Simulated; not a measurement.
# Simulated STM of V(100)-c(2x2)-In, hollow site, part 3 of 3

What would an STM show on V(100)-c(2x2)-In, hollow site at several biases?

Plane-wave DFT, PBE, built-in PAW (the session's first sound run).

So far, work function, upper face (eV): step 2 (relaxing the slab) 4.09; step 3 (band densities for the images) 4.12.

## 4. A changed input

Level of this step: plane-wave DFT, PBE, built-in PAW; Tersoff-Hamann images.

A run with a changed input: it repeats the earlier run that gave the images with kpoints.mp_grid.grid from [14, 14, 1] to [4, 4, 1]; its output block differs too.

input.yaml

```yaml
crystal:
  lattice:
    - [4.2709249584, 0.0, 0.0]
    - [0.0, 4.2709249584, 0.0]
    - [0.0, 0.0, 25.1590563938]
  atoms:
    - { symbol: V, position: [0.0, 0.0, 0.3378505087] }
    - { symbol: V, position: [0.5, 0.5, 0.3378505087] }
    - { symbol: V, position: [0.0, 0.5, 0.3978686578] }
    - { symbol: V, position: [0.5, 0.0, 0.3978686578] }
    - { symbol: V, position: [0.0, 0.0, 0.4559013295] }
    - { symbol: V, position: [0.5, 0.5, 0.4559013295] }
    - { symbol: V, position: [0.0, 0.5, 0.5154611231] }
    - { symbol: V, position: [0.5, 0.0, 0.5180591083] }
    - { symbol: V, position: [0.0, 0.0, 0.568158824] }
    - { symbol: V, position: [0.5, 0.5, 0.568158824] }
    - { symbol: In, position: [0.5, 0.0, 0.6471524765] }
kpoints:
  mp_grid: { grid: [4, 4, 1] }
hamiltonian:
  xc: pbe
scf:
  occupations: { method: fermi_dirac, width: 0.05 }
  convergence: { dr2_threshold: 1.0e-09 }
  n_extra_bands: 23
efield:
  axis: 3
  dipole_correction: true
  ramp_position: 0.97
  ramp_width: 0.06
output:
  band_densities: [{ e_range: [-0.5, 0] }, { e_range: [0, 0.5] }]
  write_potential: true
  write_density: true
  volumetric_format: npy
```

Launch:

```console
> dft run input.yaml --threads 4 --pin off --max-ram 6144MiB --backend cpu --events-out ev --progress --plain --runs-dir out
```

Numbers of over 12 decimals in the logs are rounded to 6 here.

What it wrote:

```text
[...]
Crystal: 11 atoms, lattice volume = 458.921 Å³
Basis set: ecut = 420 eV, 8901 PW (Γ)
Bands: 95, of which v1, the nominal top of the filled ones, is band 72 counted from 1 (71 counted from 0)
Symmetry: 8 space group operations
[...]
k-points: 6 of 16
[...]
SCF iter   1: F=—  HF=-34716.768317 eV  |F-HF|=—  |Δ(HF+E_count)|=         —  Δρ=2.32e-2  dr2=2.78e1  ethr=1.77e-3  p=0.017 e·Å  D=6.65e-3 V/Å  ΔV_dip=-0.17 eV  dr2_dipole=1.00e1  V_vac-E_F(+/−)=3.81/3.98 eV  ⟨swp⟩=9.3  Hψ=2495  notcnv=0  defer=6
[...]
SCF iter  13: F=-34716.509796 eV  HF=-34716.509796 eV  |F-HF|=3.27e-10  |Δ(HF+E_count)|=   4.75e-9  Δρ=2.21e-7  dr2=5.31e-10  ethr=1.00e-12  p=-0.025 e·Å  D=-9.87e-3 V/Å  ΔV_dip=0.25 eV  dr2_dipole=2.53e-12  V_vac-E_F(+/−)=4.09/3.84 eV  ⟨swp⟩=11.3  Hψ=1829  notcnv=0
SCF 1 converged in 13 iterations: F = -34716.509796 eV  dr2 = 5.31e-10
[...]
SCF converged after 13 iterations
Free energy (F): -34716.509796 eV
[...]
Internal energy: -34716.347986 eV  (E = F + TS)
E sigma→0 (E₀):  -34716.428891 eV
Entropy (-TS):   -0.161810 eV (-14.710 meV/atom)
Fermi energy:    3.002661 eV
Dipole field:    D = -0.009874 V/Å  (p = -0.025042 e·Å, saw-weighted, corrected)
Work function:   Φ+ = 4.0893 eV   Φ− = 3.8409 eV
[...]
--- Band table (eV; the first three rows and the last of 6) ---
  k-point 0: bands = [... 68 lower, 3.2274, 3.2516, 3.2516, 3.3993, 3.3993, 3.6159, 3.6159, 3.7037, ... 19 higher]
  k-point 1: bands = [... 68 lower, 2.7341, 2.8397, 2.9900, 3.0518, 3.2347, 3.2709, 3.3128, 3.5537, ... 19 higher]
  k-point 2: bands = [... 68 lower, 2.3313, 2.3563, 2.4961, 2.5332, 2.7095, 2.9625, 3.2649, 3.2667, ... 19 higher]
  k-point 5: bands = [... 68 lower, 2.6472, 2.7184, 2.7184, 2.8649, 3.4308, 3.4726, 3.4726, 3.5272, ... 19 higher]
--- Band densities, each state counted as filled ---
  window                                       electrons  max residual (eV)  cut levels
  e_range: [-0.5, 0]                            8.875000             3.3e-6           0
  e_range: [0, 0.5]                             9.250000             3.5e-5           0
```

Elapsed: 13 s, on 4 threads of Arm Neoverse V2, shared host; peak memory 1.1 GiB.

```
                                      quantity  this run  earlier run  difference
                work function, upper face (eV)     4.089        4.122      -0.033
                work function, lower face (eV)     3.841        3.870      -0.029
                 dipole along the normal (e·Å)  -0.02504     -0.02549      4.5e-4
                decay constant at -0.5 V (Å⁻¹)     1.177        1.214      -0.037
corrugation at -0.5 V, setpoint from 3.5 Å (Å)    0.6416       0.8169       -0.18
                decay constant at +0.5 V (Å⁻¹)     1.170        1.133       0.037
corrugation at +0.5 V, setpoint from 3.5 Å (Å)     1.013       0.6620        0.35
```

What moves beyond 0.01 in its unit (for the dipole 0.5 % and 5e-5 e·Å, for corrugations under 0.1 Å a tenth of their size): corrugation at +0.5 V, setpoint from 3.5 Å (+0.351 Å), corrugation at -0.5 V, setpoint from 3.5 Å (-0.175 Å), decay constant at +0.5 V (+0.037 Å⁻¹), decay constant at -0.5 V (-0.0366 Å⁻¹) and dipole along the normal (+0.000446 e·Å), among others.

The change shows in the results, which are not taken further.

## 5. Varying the input

An input spoilt on purpose, to show how the run answers: it repeats the earlier run that gave the images with basis.ecutrho_ratio to 2, and scf.max_iter set to 50; its output block differs too.

input.yaml, as its differences from that of step 4:

```diff
@@ -18,3 +18,3 @@
 kpoints:
-  mp_grid: { grid: [4, 4, 1] }
+  mp_grid: { grid: [14, 14, 1] }
 hamiltonian:
@@ -25,2 +25,3 @@
   n_extra_bands: 23
+  max_iter: 50
 efield:
@@ -35 +36,3 @@
   volumetric_format: npy
+basis:
+  ecutrho_ratio: 2
```

What it wrote:

```text
Warning: basis.ecutrho_ratio = 2 (ecutrho = 840 eV) is below the records' recommended 1680 eV
settings of this run that can trade accuracy for cost: basis.ecutrho_ratio < 4. Do not mix this run's numbers with those of runs without the same settings; the input reference describes each key
[...]
Crystal: 11 atoms, lattice volume = 458.921 Å³
Basis set: ecut = 420 eV, 8901 PW (Γ)
Bands: 95, of which v1, the nominal top of the filled ones, is band 72 counted from 1 (71 counted from 0)
Symmetry: 8 space group operations
[...]
k-points: 36 of 196
[...]
SCF iter   1: F=—  HF=-34716.871249 eV  |F-HF|=—  |Δ(HF+E_count)|=         —  Δρ=2.39e-2  dr2=2.66e1  ethr=1.77e-3  p=0.017 e·Å  D=6.66e-3 V/Å  ΔV_dip=-0.17 eV  dr2_dipole=9.29e0  V_vac-E_F(+/−)=3.84/4.00 eV  ⟨swp⟩=8.4  Hψ=14325  notcnv=0  defer=55
[...]
SCF iter  13: F=-34716.604269 eV  HF=-34716.604269 eV  |F-HF|=1.46e-11  |Δ(HF+E_count)|=  2.91e-11  Δρ=1.22e-7  dr2=1.32e-10  ethr=1.00e-12  p=-0.025 e·Å  D=-9.84e-3 V/Å  ΔV_dip=0.25 eV  dr2_dipole=7.00e-12  V_vac-E_F(+/−)=4.12/3.88 eV  ⟨swp⟩=11.8  Hψ=10664  notcnv=0
SCF 1 converged in 13 iterations: F = -34716.604269 eV  dr2 = 1.32e-10
[...]
SCF converged after 13 iterations
Free energy (F): -34716.604269 eV
[...]
Internal energy: -34716.466530 eV  (E = F + TS)
E sigma→0 (E₀):  -34716.535400 eV
Entropy (-TS):   -0.137739 eV (-12.522 meV/atom)
Fermi energy:    2.983241 eV
Dipole field:    D = -0.009845 V/Å  (p = -0.024968 e·Å, saw-weighted, corrected)
Work function:   Φ+ = 4.1236 eV   Φ− = 3.8756 eV
[...]
--- Band table (eV; the first three rows and the last of 36) ---
  k-point 0: bands = [... 68 lower, 3.2167, 3.2312, 3.2312, 3.3857, 3.3857, 3.6064, 3.6064, 3.6904, ... 19 higher]
  k-point 1: bands = [... 68 lower, 3.0996, 3.2110, 3.2859, 3.3400, 3.3416, 3.5266, 3.5361, 3.8645, ... 19 higher]
  k-point 2: bands = [... 68 lower, 2.9437, 3.0980, 3.1882, 3.2837, 3.3648, 3.4490, 3.5258, 3.6222, ... 19 higher]
  k-point 35: bands = [... 68 lower, 2.6343, 2.7062, 2.7062, 2.8551, 3.4108, 3.4584, 3.4584, 3.5128, ... 19 higher]
--- Band densities, each state counted as filled ---
  window                                       electrons  max residual (eV)  cut levels
  e_range: [-0.5, 0]                            8.285714             3.9e-6           0
  e_range: [0, 0.5]                             9.051020             3.7e-5           0
  cut as the run's density is: basis.ecutrho_ratio is under 4
[...]
```

Wall time 69 s (4 threads); peak memory 2.1 GiB; 4.4 min of CPU time.

```
                                      quantity  this run  earlier run  difference
                work function, upper face (eV)     4.124        4.122      0.0012
                work function, lower face (eV)     3.876        3.870      0.0061
                 dipole along the normal (e·Å)  -0.02497     -0.02549      5.2e-4
                decay constant at -0.5 V (Å⁻¹)     1.213        1.214     -1.8e-5
corrugation at -0.5 V, setpoint from 3.5 Å (Å)    0.8771       0.8169       0.060
                decay constant at +0.5 V (Å⁻¹)     1.135        1.133      0.0019
corrugation at +0.5 V, setpoint from 3.5 Å (Å)    0.8614       0.6620        0.20
```

What moves beyond 0.01 in its unit (for the dipole 0.5 % and 5e-5 e·Å, for corrugations under 0.1 Å a tenth of their size): corrugation at +0.5 V, setpoint from 3.5 Å (+0.199 Å), corrugation at -0.5 V, setpoint from 3.5 Å (+0.0602 Å) and dipole along the normal (+0.00052 e·Å).

The fault (a density cutoff under four times the waves') shows in the results, which are not taken further.

## 6. Outcome

```json
{
  "work function": "4.12 eV",
  "filled states, sample bias -0.1 V, setpoint the mean density at 3.5 Å": "corrugation 0.99 Å, highest over In",
  "filled states, sample bias -0.5 V, setpoint the mean density at 3.5 Å": "corrugation 0.82 Å, highest over In",
  "filled states, sample bias -1 V, setpoint the mean density at 3.5 Å": "corrugation 0.78 Å, highest over In",
  "empty states, sample bias +0.1 V, setpoint the mean density at 3.5 Å": "corrugation 0.66 Å, highest over In",
  "empty states, sample bias +0.5 V, setpoint the mean density at 3.5 Å": "corrugation 0.66 Å, highest over In",
  "empty states, sample bias +1 V, setpoint the mean density at 3.5 Å": "corrugation 0.83 Å, highest over In"
}
```

**Reading.** The bright spots lie over In in the filled states and over In in the empty states, with corrugations from 0.66 to 0.99 Å. Between 3 and 5 Å the density falls as exp(−2κz) with κ from 1.02 to 1.26 Å⁻¹, so the current drops by a factor of 7.6 to 12 per ångström. Windows of 0.1 eV or less hold few states of the mesh, so their images are sensitive to sampling. The Tersoff-Hamann model takes an s-wave tip and leaves out forces between tip and sample. The in-plane cell was held at the value typed in, not relaxed. The main runs have no spin polarisation; a magnetic state could lie lower and would change these results. Spin-orbit coupling is left out, which matters for the bands of elements this heavy.

[Logs are printed without paths, hosts, clocks, repeated set-up lines and the standing remarks that a program may print on its own settings, such as how far it seeks lower states.]

[Hosts, paths, dates, database ids (printed as entryN), source tags and the programs' standing remarks are cut or masked in the printed files.]
